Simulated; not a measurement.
# Decaying states in the gap of Ti2Sn2Se3O3

Wanted: the relaxed cell of Ti2Sn2Se3O3, its band edges and its decay constants. It is built by putting Se for part of the O in the TiSnO3 structure of space group R-3, with the volume rescaled by atomic radii. The parent structure comes from the Materials Project.

Main program and level: unnamed code; PBEsol DFT, plane waves, PAW files, in the first sound run; inputs show where later runs differ.

The structure was built from a prototype and need not be the compound's stable phase.

## (1) Set-up

It takes space group R3 (No. 146, trigonal). Conventional cell: a = 5.507 Å, b = 5.507 Å, c = 22.766 Å, α = 90.00°, β = 90.00°, γ = 120.00°. Nearest to Ti lie 3 O at 2.10 Å and 3 Se at 2.14 Å. Ti has 3 Se at 2.10 Å and 3 O at 2.14 Å nearest. Sn has 3 Se at 2.31 Å nearest. Sn has 3 O at 2.31 Å nearest. Nearest to Se lie 2 Ti at 2.10 to 2.14 Å and 1 Sn at 2.31 Å. Nearest to O lie 2 Ti at 2.10 to 2.14 Å and 1 Sn at 2.31 Å. It derives from TiSnO3. Se for part of the O in the TiSnO3 structure of space group R-3. Farther neighbours and most contacts between anions are not listed.

## (2) Relaxing the new crystal

The substituted atoms don't fit the parent's cell, so cell and atoms relax together. A small smearing keeps the run stable in case the gap closes on the way.

Contents of input.yaml:

```yaml
crystal:
  lattice:
    - [2.7537313479, 1.589867535, 7.5888228408]
    - [-2.7537313479, 1.589867535, 7.5888228408]
    - [0.0, -3.17973507, 7.5888228408]
  atoms:
    - { symbol: Ti, position: [0.33138516, 0.33138516, 0.33138516] }
    - { symbol: Ti, position: [0.66861484, 0.66861484, 0.66861484] }
    - { symbol: Sn, position: [0.10477862, 0.10477862, 0.10477862] }
    - { symbol: Sn, position: [0.89522138, 0.89522138, 0.89522138] }
    - { symbol: Se, position: [0.69540636, 0.40543736, 0.05157535] }
    - { symbol: Se, position: [0.05157535, 0.69540636, 0.40543736] }
    - { symbol: O, position: [0.59456264, 0.94842465, 0.30459364] }
    - { symbol: Se, position: [0.40543736, 0.05157535, 0.69540636] }
    - { symbol: O, position: [0.94842465, 0.30459364, 0.59456264] }
    - { symbol: O, position: [0.30459364, 0.59456264, 0.94842465] }
kpoints:
  mp_grid: { grid: [6, 6, 6] }
scf:
  occupations: { method: gaussian, width: 0.03 }
hamiltonian:
  xc: pbesol
output:
  forces: true
  stress: true
relax:
  f_tol: 0.02
  max_steps: 60
  cell: {}
```

The run is started by

```bash
> dft run input.yaml --threads 2 --pin off --max-ram 4096MiB --backend cpu --events-out ev --progress --plain --runs-dir out
```

Numbers of over 12 decimals in the logs are rounded to 6 here.

The log of the run:

```text
basis.fft_grid_basis auto: the FFT boxes are laid along the combinations [[1, 0, -1], [0, 1, -1], [0, 0, 1]] of the cell's own vectors, 5.507, 5.507 and 8.228 Å long. The dense box has 40×40×60 points. Along the cell's own vectors, as sized, it would have 60×60×60, 2.25 times as many. Of the 3 symmetry operations that the crystal satisfies within crystal.symmetry.tolerance (time reversal apart; of a slab, those that  [...]
Engine: dft, aarch64-unknown-linux-gnu
Pseudopotentials: kind: paw
Pseudopotential: Ti, paw, valence charge 12, recommended cutoff 420 eV (normal), Ti.paw
Pseudopotential: Sn, paw, valence charge 14, recommended cutoff 420 eV (normal), Sn.paw
Pseudopotential: Se, paw, valence charge 16, recommended cutoff 420 eV (normal), Se.paw
Pseudopotential: O, paw, valence charge 6, recommended cutoff 420 eV (normal), O.paw
Functional definition: PBEsol
  exchange = pbesol_x
  correlation = pbesol_c
Crystal: 10 atoms, lattice volume = 199.346 Å³
Basis set: ecut = 420 eV, 3883 PW (Γ), FFT grids on a1−a3, a2−a3, a3, exchange–correlation on 80×80×120 points (8 copies of the dense FFT grid, shifted against one another)
Bands: 71, of which v1, the nominal top of the filled ones, is band 59 counted from 1 (58 counted from 0)
Symmetry: 3 space group operations
Space group: R3 (ITA 146), of the structure as read, at distance tolerance 5.8e-5 Å
k-points: 40 of 216 (time reversal used)
Non-local potential: Ti, projectors of the file, l = 0: 3, l = 1: 2, l = 2: 3, l = 3: 1
Non-local potential: Sn, projectors of the file, l = 0: 2, l = 1: 2, l = 2: 2, l = 3: 2
Non-local potential: Se, projectors of the file, l = 0: 2, l = 1: 2, l = 2: 3, l = 3: 1
Non-local potential: O, projectors of the file, l = 0: 2, l = 1: 2, l = 2: 1
PAW form: soft (Blöchl's): semilocal exchange-correlation on the pseudo side does not see the compensation charge
PAW frozen core: Ti, regenerated for the run's functional, and the local potential with it (the file was generated under x = pbe(κ = 0.804, μ = 0.219515), c = pbe(β = 0.066725))
PAW frozen core: Sn, regenerated for the run's functional, and the local potential with it (the file was generated under x = pbe(κ = 0.804, μ = 0.219515), c = pbe(β = 0.066725))
PAW frozen core: Se, regenerated for the run's functional, and the local potential with it (the file was generated under x = pbe(κ = 0.804, μ = 0.219515), c = pbe(β = 0.066725))
PAW frozen core: O, regenerated for the run's functional, and the local potential with it (the file was generated under x = pbe(κ = 0.804, μ = 0.219515), c = pbe(β = 0.066725))
PAW one-centre angular grid: Ti, 590 points (default); XC on 64 Gauss nodes
PAW one-centre angular grid: Sn, 590 points (default); XC on 64 Gauss nodes
PAW one-centre angular grid: Se, 590 points (default); XC on 64 Gauss nodes
PAW one-centre angular grid: O, 110 points (default); XC on 64 Gauss nodes
Initial density: superposition of atomic densities (neutral atoms: chi_scale 0, normalization atom), corrected by the library's trained network
Initial wavefunctions: pseudopotential atomic-orbital guess
Functional: x = pbesol(κ = 0.804, μ = 0.123457), c = pbesol(β = 0.046)
SCF iter   1: F=—  HF=-34799.539182 eV  |F-HF|=—  |Δ(HF+E_count)|=         —  Δρ=1.14e-2  dr2=2.18e-1  ethr=1.77e-3  ⟨swp⟩=6.0  Hψ=10685  notcnv=0
preconditioner: auto → Resta (q_TF=auto, 2.500 Å⁻¹)  ε∞=3.9  [insulator: Δε(μ)=0.485 eV  Ē_g=13.121 eV  σ=0.030 eV  W_gap=1.00  n_scr=54 (ndim 8)  ℏωp=22.3 eV  f_vac=0.192  D(μ)=0.00/eV (n_scr^D=0)  ε∞_Penn≈3.9]
SCF iter   2: F=—  HF=-34799.508767 eV  |F-HF|=—  |Δ(HF+E_count)|=   3.04e-2  Δρ=6.42e-3  dr2=1.02e-1  ethr=1.85e-4  ⟨swp⟩=2.0  Hψ=4596  notcnv=0  defer=205
SCF iter   3: F=—  HF=-34799.495598 eV  |F-HF|=—  |Δ(HF+E_count)|=   1.32e-2  Δρ=2.66e-3  dr2=1.23e-2  ethr=8.64e-5  ⟨swp⟩=2.0  Hψ=3940  notcnv=0  defer=205
SCF iter   4: F=—  HF=-34799.494648 eV  |F-HF|=—  |Δ(HF+E_count)|=   9.51e-4  Δρ=1.36e-3  dr2=4.88e-3  ethr=1.04e-5  ⟨swp⟩=2.0  Hψ=3717  notcnv=0  defer=205
SCF iter   5: F=—  HF=-34799.494219 eV  |F-HF|=—  |Δ(HF+E_count)|=   4.29e-4  Δρ=3.48e-4  dr2=2.35e-4  ethr=4.13e-6  ⟨swp⟩=2.0  Hψ=3562  notcnv=0  defer=205
SCF iter   6: F=—  HF=-34799.494357 eV  |F-HF|=—  |Δ(HF+E_count)|=   1.39e-4  Δρ=1.17e-4  dr2=3.93e-5  ethr=1.99e-7  ⟨swp⟩=2.0  Hψ=3493  notcnv=0  defer=205
SCF iter   7: F=—  HF=-34799.494550 eV  |F-HF|=—  |Δ(HF+E_count)|=   1.93e-4  Δρ=4.15e-5  dr2=6.07e-6  ethr=3.33e-8  ⟨swp⟩=2.0  Hψ=3617  notcnv=0  defer=205
SCF iter   8: F=—  HF=-34799.494560 eV  |F-HF|=—  |Δ(HF+E_count)|=   1.03e-5  Δρ=3.02e-5  dr2=3.53e-6  ethr=5.14e-9  ⟨swp⟩=2.2  Hψ=3941  notcnv=0  defer=205
SCF iter   9: F=—  HF=-34799.494561 eV  |F-HF|=—  |Δ(HF+E_count)|=   1.09e-6  Δρ=2.26e-5  dr2=2.00e-6  ethr=2.99e-9  ⟨swp⟩=2.0  Hψ=4283  notcnv=0  defer=205
SCF iter  10: F=—  HF=-34799.494562 eV  |F-HF|=—  |Δ(HF+E_count)|=   5.54e-7  Δρ=8.95e-6  dr2=3.28e-7  ethr=1.69e-9  ⟨swp⟩=2.0  Hψ=3321  notcnv=0  defer=205
SCF iter  11: F=-34799.494562 eV  HF=-34799.494562 eV  |F-HF|=3.76e-8  |Δ(HF+E_count)|=   4.45e-7  Δρ=3.96e-6  dr2=5.55e-8  ethr=8.47e-11  ⟨swp⟩=5.0  Hψ=10494  notcnv=0
SCF 1 converged in 11 iterations: F = -34799.494562 eV  dr2 = 5.55e-8
  greatest PAW one-centre occupation: 1.000 electrons in one spin orbital (limit 2), on the Se atom at site 4 (counted from 0), in its partial waves of l = 2
relax step   1: F+E_penalty+E_count = -34799.49456243 eV  Δ(F+E_penalty+E_count) = +0.000e0 eV  max|allowed force component| = 1.312e1 eV/Å  Δτ_max = 0.0000 Å  P = +25.094 GPa  Ω = 199.346 Å³  (11 SCF iters, dr2 threshold 1.00e-7 eV, accepted)
Crystal: 10 atoms, lattice volume = 210.021 Å³
Basis set: ecut = 420 eV, 4093 PW (Γ), FFT grids on a1−a3, a2−a3, a3, exchange–correlation on 80×80×120 points (8 copies of the dense FFT grid, shifted against one another)
Initial density: handed on by an earlier stage of this run
Initial wavefunctions: those handed on with the density
iter 1 solved again at ethr=1.35e-3 eV; its pass at ethr=3.10e-3 eV (dr2=1.59e0 eV) is discarded
SCF iter   1: F=—  HF=-34806.083569 eV  |F-HF|=—  |Δ(HF+E_count)|=         —  Δρ=2.41e-2  dr2=1.60e0  ethr=1.35e-3  ⟨swp⟩=1.8  Hψ=14509  notcnv=0  defer=1
preconditioner: auto → Resta (q_TF=auto, 2.478 Å⁻¹)  ε∞=3.8  [insulator: Δε(μ)=0.657 eV  Ē_g=13.083 eV  σ=0.030 eV  W_gap=1.00  n_scr=54 (ndim 8)  ℏωp=21.7 eV  f_vac=0.186  D(μ)=0.00/eV (n_scr^D=0)  ε∞_Penn≈3.8]
SCF iter   2: F=—  HF=-34805.924465 eV  |F-HF|=—  |Δ(HF+E_count)|=   1.59e-1  Δρ=1.89e-2  dr2=8.19e-1  ethr=1.35e-3  ⟨swp⟩=4.0  Hψ=5269  notcnv=0  defer=30
[...]
relax step  19: F+E_penalty+E_count = -34809.33913551 eV  Δ(F+E_penalty+E_count) = +1.407e-3 eV  max|allowed force component| = 2.555e-1 eV/Å  Δτ_max = 0.0454 Å  P = -0.042 GPa  Ω = 197.695 Å³  energy of the carried Pulay correction = +2.441e-3 eV  (7 SCF iters, dr2 threshold 1.00e-6 eV, accepted)
relax step  20: F+E_penalty+E_count = -34809.34415415 eV  Δ(F+E_penalty+E_count) = -5.019e-3 eV  max|allowed force component| = 4.318e-2 eV/Å  Δτ_max = 0.0379 Å  P = -0.063 GPa  Ω = 197.744 Å³  energy of the carried Pulay correction = +2.369e-3 eV  (7 SCF iters, dr2 threshold 1.00e-6 eV, accepted)
relax step  21: F+E_penalty+E_count = -34809.34569171 eV  Δ(F+E_penalty+E_count) = -1.538e-3 eV  max|allowed force component| = 2.284e-2 eV/Å  Δτ_max = 0.0268 Å  P = -0.017 GPa  Ω = 197.027 Å³  energy of the carried Pulay correction = +3.434e-3 eV  (8 SCF iters, dr2 threshold 1.17e-7 eV, accepted)
relax step  22: F+E_penalty+E_count = -34809.34565150 eV  Δ(F+E_penalty+E_count) = +4.021e-5 eV  max|allowed force component| = 7.863e-3 eV/Å  Δτ_max = 0.0148 Å  P = +0.029 GPa  Ω = 197.153 Å³  energy of the carried Pulay correction = +3.247e-3 eV  (8 SCF iters, dr2 threshold 3.26e-8 eV, accepted)
relax step  23: F+E_penalty+E_count = -34809.44945384 eV  Δ(F+E_penalty+E_count) = -1.038e-1 eV  max|allowed force component| = 7.331e-3 eV/Å  Δτ_max = 0.0000 Å  P = +0.695 GPa  Ω = 197.153 Å³  stress off target by 1.08e0 GPa  SCF on the basis re-selected at this cell (its energy is not comparable with the rows above)  (10 SCF iters)
relax step  24: F+E_penalty+E_count = -34809.45759905 eV  Δ(F+E_penalty+E_count) = -8.145e-3 eV  max|allowed force component| = 6.156e-2 eV/Å  Δτ_max = 0.0693 Å  P = +0.257 GPa  Ω = 196.313 Å³  energy of the carried Pulay correction = +1.315e-3 eV  (8 SCF iters, dr2 threshold 1.00e-6 eV, accepted)
relax step  25: F+E_penalty+E_count = -34809.45768639 eV  Δ(F+E_penalty+E_count) = -8.734e-5 eV  max|allowed force component| = 2.287e-2 eV/Å  Δτ_max = 0.0405 Å  P = -0.031 GPa  Ω = 198.198 Å³  energy of the carried Pulay correction = -1.248e-3 eV  (8 SCF iters, dr2 threshold 3.27e-7 eV, accepted)
relax step  26: F+E_penalty+E_count = -34809.45746077 eV  Δ(F+E_penalty+E_count) = +2.256e-4 eV  max|allowed force component| = 9.353e-3 eV/Å  Δτ_max = 0.0088 Å  P = +0.017 GPa  Ω = 198.447 Å³  energy of the carried Pulay correction = -1.589e-3 eV  (8 SCF iters, dr2 threshold 3.27e-8 eV, accepted)
relax step  27: F+E_penalty+E_count = -34809.45925971 eV  Δ(F+E_penalty+E_count) = -1.799e-3 eV  max|allowed force component| = 9.326e-3 eV/Å  Δτ_max = 0.0000 Å  P = +0.033 GPa  Ω = 198.447 Å³  stress off target by 5.27e-2 GPa  SCF on the basis re-selected at this cell (its energy is not comparable with the rows above)  (9 SCF iters)
relax step  28: F+E_penalty+E_count = -34809.45923994 eV  Δ(F+E_penalty+E_count) = +1.977e-5 eV  max|allowed force component| = 2.328e-3 eV/Å  Δτ_max = 0.0024 Å  P = -0.003 GPa  Ω = 198.494 Å³  energy of the carried Pulay correction = -5.928e-5 eV  (7 SCF iters, dr2 threshold 6.95e-9 eV, accepted)
iter 1 solved again at ethr=3.43e-8 eV; its pass at ethr=3.10e-3 eV (dr2=4.04e-5 eV) is discarded
SCF iter   1: F=—  HF=-34809.459233 eV  |F-HF|=—  |Δ(HF+E_count)|=         —  Δρ=3.46e-5  dr2=5.06e-8  ethr=3.43e-8  ⟨swp⟩=3.0  Hψ=18283  notcnv=0
preconditioner: auto → Resta (q_TF=auto, 2.502 Å⁻¹)  ε∞=4.0  [insulator: Δε(μ)=0.929 eV  Ē_g=12.819 eV  σ=0.030 eV  W_gap=1.00  n_scr=58 (ndim 8)  ℏωp=22.4 eV  f_vac=0.076  D(μ)=0.00/eV (n_scr^D=0)  ε∞_Penn≈4.0]
SCF iter   2: F=—  HF=-34809.459276 eV  |F-HF|=—  |Δ(HF+E_count)|=   4.37e-5  Δρ=1.75e-5  dr2=1.34e-8  ethr=4.29e-11  ⟨swp⟩=2.5  Hψ=5252  notcnv=0
SCF iter   3: F=—  HF=-34809.459282 eV  |F-HF|=—  |Δ(HF+E_count)|=   5.26e-6  Δρ=1.73e-6  dr2=6.19e-9  ethr=1.14e-11  ⟨swp⟩=2.0  Hψ=3608  notcnv=0
SCF iter   4: F=—  HF=-34809.459282 eV  |F-HF|=—  |Δ(HF+E_count)|=   2.18e-9  Δρ=3.05e-7  dr2=2.94e-10  ethr=5.24e-12  ⟨swp⟩=2.0  Hψ=3608  notcnv=0
SCF iter   5: F=-34809.459282 eV  HF=-34809.459282 eV  |F-HF|=7.28e-11  |Δ(HF+E_count)|=  7.28e-12  Δρ=1.33e-7  dr2=5.46e-11  ethr=1.00e-12  ⟨swp⟩=4.0  Hψ=9885  notcnv=0
SCF 29 converged in 5 iterations: F = -34809.459282 eV  dr2 = 5.46e-11
relax step  29: F+E_penalty+E_count = -34809.45928173 eV  Δ(F+E_penalty+E_count) = -4.179e-5 eV  max|allowed force component| = 2.337e-3 eV/Å  Δτ_max = 0.0000 Å  P = -0.003 GPa  Ω = 198.494 Å³  stress off target by 3.09e-3 GPa  SCF on the basis re-selected at this cell (its energy is not comparable with the rows above)  (5 SCF iters)
basis re-selected at this cell: Δ(F+E_penalty+E_count) = -4.179e-5 eV, ΔP = +0.000 GPa vs the last step (what re-selecting the basis moved, of the pressure what is left beyond the Pulay correction that the steps carried, after the strain that the cell walked since its last selection, with what the two solves' SCF thresholds leave and, on support functions, any second-order correction that the steps lacked; it is no m [...]
SCF converged after 5 iterations
Free energy (F): -34809.459282 eV
Harris-Foulkes:  -34809.459282 eV  (|F-HF|=7.28e-11)
Internal energy: -34809.459282 eV  (E = F + TS)
E sigma→0 (E₀):  -34809.459282 eV
Fermi energy:    8.904903 eV
--- Per-component energies (eV) ---
  E_band       = -1809.118548
  E_kinetic    = 1796.432398
  E_local      = -13063.835275  (includes V_loc(G=0)·N_el)
  E_nonlocal   = -1682.634098
  E_hartree    = 6322.924218
  E_xc         = -1482.766965
  E_vxc        = -1014.049541  (∫ρ·V_xc dr)
  E_paw        = -16227.466853  (= ΣΔE_a)
  E_vpaw       = -490.886369  (= ΣTr[D̂ρ^β])
  E_aug_tail   = 0.005551  (compensation charges beyond the density's cutoff)
  E_ewald      = -10476.097920
  E_core_change = 3.979663  (= ΣΔE_core)
  E_smearing   = -0.000000  (= −TS)
  E_closure    = 0.000000  (closes the sum)
  Σ components = -34809.459282   (vs F -34809.459282, Δ=0.00e0)
--- Forces (eV/Å), atoms counted from 1 ---
  atom   1  Ti     0.00000000    -0.00000000    -0.00233717
  atom   2  Ti     0.00000000    -0.00000000     0.00177805
  atom   3  Sn    -0.00000000     0.00000000     0.00139619
  atom   4  Sn     0.00000000    -0.00000000    -0.00009012
  atom   5  Se    -0.00037651     0.00015954    -0.00009153
  atom   6  Se     0.00005009    -0.00040584    -0.00009153
  atom   7  O     -0.00102685     0.00020523    -0.00015717
  atom   8  Se     0.00032642     0.00024629    -0.00009153
  atom   9  O      0.00069116     0.00078666    -0.00015717
  atom  10  O      0.00033569    -0.00099189    -0.00015717
  max |Σ_I F_I| component: 8.31e-7 eV/Å
--- Stress (GPa, compression-positive) ---
       -0.003087      -0.000000      -0.000000
        0.000000      -0.003087      -0.000000
       -0.000000      -0.000000      -0.002277
  P = ⅓ Tr σ = -0.0028 GPa (-0.028 kbar)
--- Relaxed structure (26 steps of the walk, 24 accepted, 3 SCFs on fresh bases) ---
  F+E_penalty+E_count = -34809.45928173 eV   max|allowed force component| = 2.337e-3 eV/Å   (the final SCF, on the basis selected at the relaxed cell)
  cell:  # Å, volume = 198.4941 Å³
    - [3.055750, 1.764238, 6.136506]
    - [-3.055750, 1.764238, 6.136506]
    - [-1.594560602073515e-18, -3.528477, 6.136506]
  atoms:
    - { symbol: Ti, position: [0.298167, 0.298167, 0.298167] }
    - { symbol: Ti, position: [0.642233, 0.642233, 0.642233] }
    - { symbol: Sn, position: [0.142270, 0.142270, 0.142270] }
    - { symbol: Sn, position: [0.853867, 0.853867, 0.853867] }
    - { symbol: Se, position: [0.703265, 0.455010, 0.081523] }
    - { symbol: Se, position: [0.081523, 0.703265, 0.455010] }
    - { symbol: O, position: [0.502715, 0.934473, 0.386475] }
    - { symbol: Se, position: [0.455010, 0.081523, 0.703265] }
    - { symbol: O, position: [0.934473, 0.386475, 0.502715] }
    - { symbol: O, position: [0.386475, 0.502715, 0.934473] }
```

Run time: 12 min. Hardware: 2 threads of Arm Neoverse V2, shared host; peak memory 0.78 GiB.

The steps of the relaxation (22 of 29):

```
step  energy less that of the first step (eV)  largest force component (eV/Å)  pressure (GPa)  volume (Å³)
   1                                   0.0000                         13.1205           25.09       199.35
   2                                  -6.3115                          6.2049            8.95       210.02
   4                                  -9.0028                          0.3245            0.73       219.09
   5                                  -9.1083                          0.2410            0.96       211.02
   6                                  -9.2013                          0.3936            0.71       203.64
   8                                  -9.4143                          0.5110            0.89       189.46
   9                                  -9.5642                          0.4925            0.72       183.60
  10                                  -9.6266                          0.5669            2.32       177.43
  12                                  -9.5982                          0.8848           -0.51       182.09
  13                                  -9.7277                          0.2244            0.05       181.85
  14                                  -9.7601                          0.1684           -0.46       184.15
  16                                  -9.8358                          0.0875            0.40       189.81
  17                                  -9.8397                          0.2190            0.29       196.24
  18                                  -9.8460                          0.1780            0.16       196.51
  20                                  -9.8496                          0.0432           -0.06       197.74
  21                                  -9.8511                          0.0228           -0.02       197.03
  22                                  -9.8511                          0.0079            0.03       197.15
  24                                  -9.9630                          0.0616            0.26       196.31
  25                                  -9.9631                          0.0229           -0.03       198.20
  26                                  -9.9629                          0.0094            0.02       198.45
  28                                  -9.9647                          0.0023            0.00       198.49
 29*                                  -9.9647                          0.0023            0.00       198.49
```

Relaxation steps marked * repeat the geometry before them on a plane-wave basis chosen anew for their cell, so energy and pressure can jump there. Other such steps can lie between the rows shown. Relaxation steps 11, 12 were tried and not accepted.

Forces are held to the 3 operations that the run works with; a distortion that breaks them can't arise in this run.

```
     cell as run  before  after   change
           a (Å)   8.228  7.079  -14.0 %
           b (Å)   8.228  7.079  -14.0 %
           c (Å)   8.228  7.079  -14.0 %
           α (°)   39.11  51.15  +30.8 %
           β (°)   39.11  51.15  +30.8 %
           γ (°)   39.11  51.15  +30.8 %
volume (Å³/atom)   19.93  19.85   -0.4 %
```

The atoms that moved most (Å, as changes of fractional coordinates times the final cell):

```
atom      dx      dy      dz  length
 Sn4   0.000   0.000  -0.761   0.761
 Sn3   0.000   0.000   0.690   0.690
 Ti1   0.000   0.000  -0.612   0.612
 O10   0.531   0.032  -0.147   0.552
  O9  -0.293   0.444  -0.147   0.552
  O7  -0.238  -0.476  -0.147   0.552
 Se6   0.067  -0.108   0.536   0.551
 Se8   0.060   0.113   0.536   0.551
```

Final coordinates:

```cif
data_structure
_symmetry_space_group_name_H-M 'P 1'
_symmetry_Int_Tables_number 1
_cell_length_a 7.0786
_cell_length_b 7.0786
_cell_length_c 7.0786
_cell_angle_alpha 51.149
_cell_angle_beta 51.149
_cell_angle_gamma 51.149
_cell_volume 198.49
loop_
_atom_site_label
_atom_site_type_symbol
_atom_site_fract_x
_atom_site_fract_y
_atom_site_fract_z
_atom_site_occupancy
Ti1 Ti 0.29817 0.29817 0.29817 1
Ti2 Ti 0.64223 0.64223 0.64223 1
Sn3 Sn 0.14227 0.14227 0.14227 1
Sn4 Sn 0.85387 0.85387 0.85387 1
Se5 Se 0.70327 0.45501 0.08152 1
Se6 Se 0.08152 0.70327 0.45501 1
O7 O 0.50272 0.93447 0.38647 1
Se8 Se 0.45501 0.08152 0.70327 1
O9 O 0.93447 0.38647 0.50272 1
O10 O 0.38647 0.50272 0.93447 1
```

Numbers from this step:

```
free energy  : -34809.4593 eV
Fermi energy : 8.905 eV
pressure     : -0.002817 GPa
```

The largest force component on a free atom ends at 0.0023 eV/Å.

(Part 1 of 3 ends here.)

[Logs are printed without paths, hosts, clocks, repeated set-up lines and the standing remarks that a program may print on its own settings, such as how far it seeks lower states.]

[Hosts, paths, dates, database ids (printed as entryN), source tags and the programs' standing remarks are cut or masked in the printed files.]
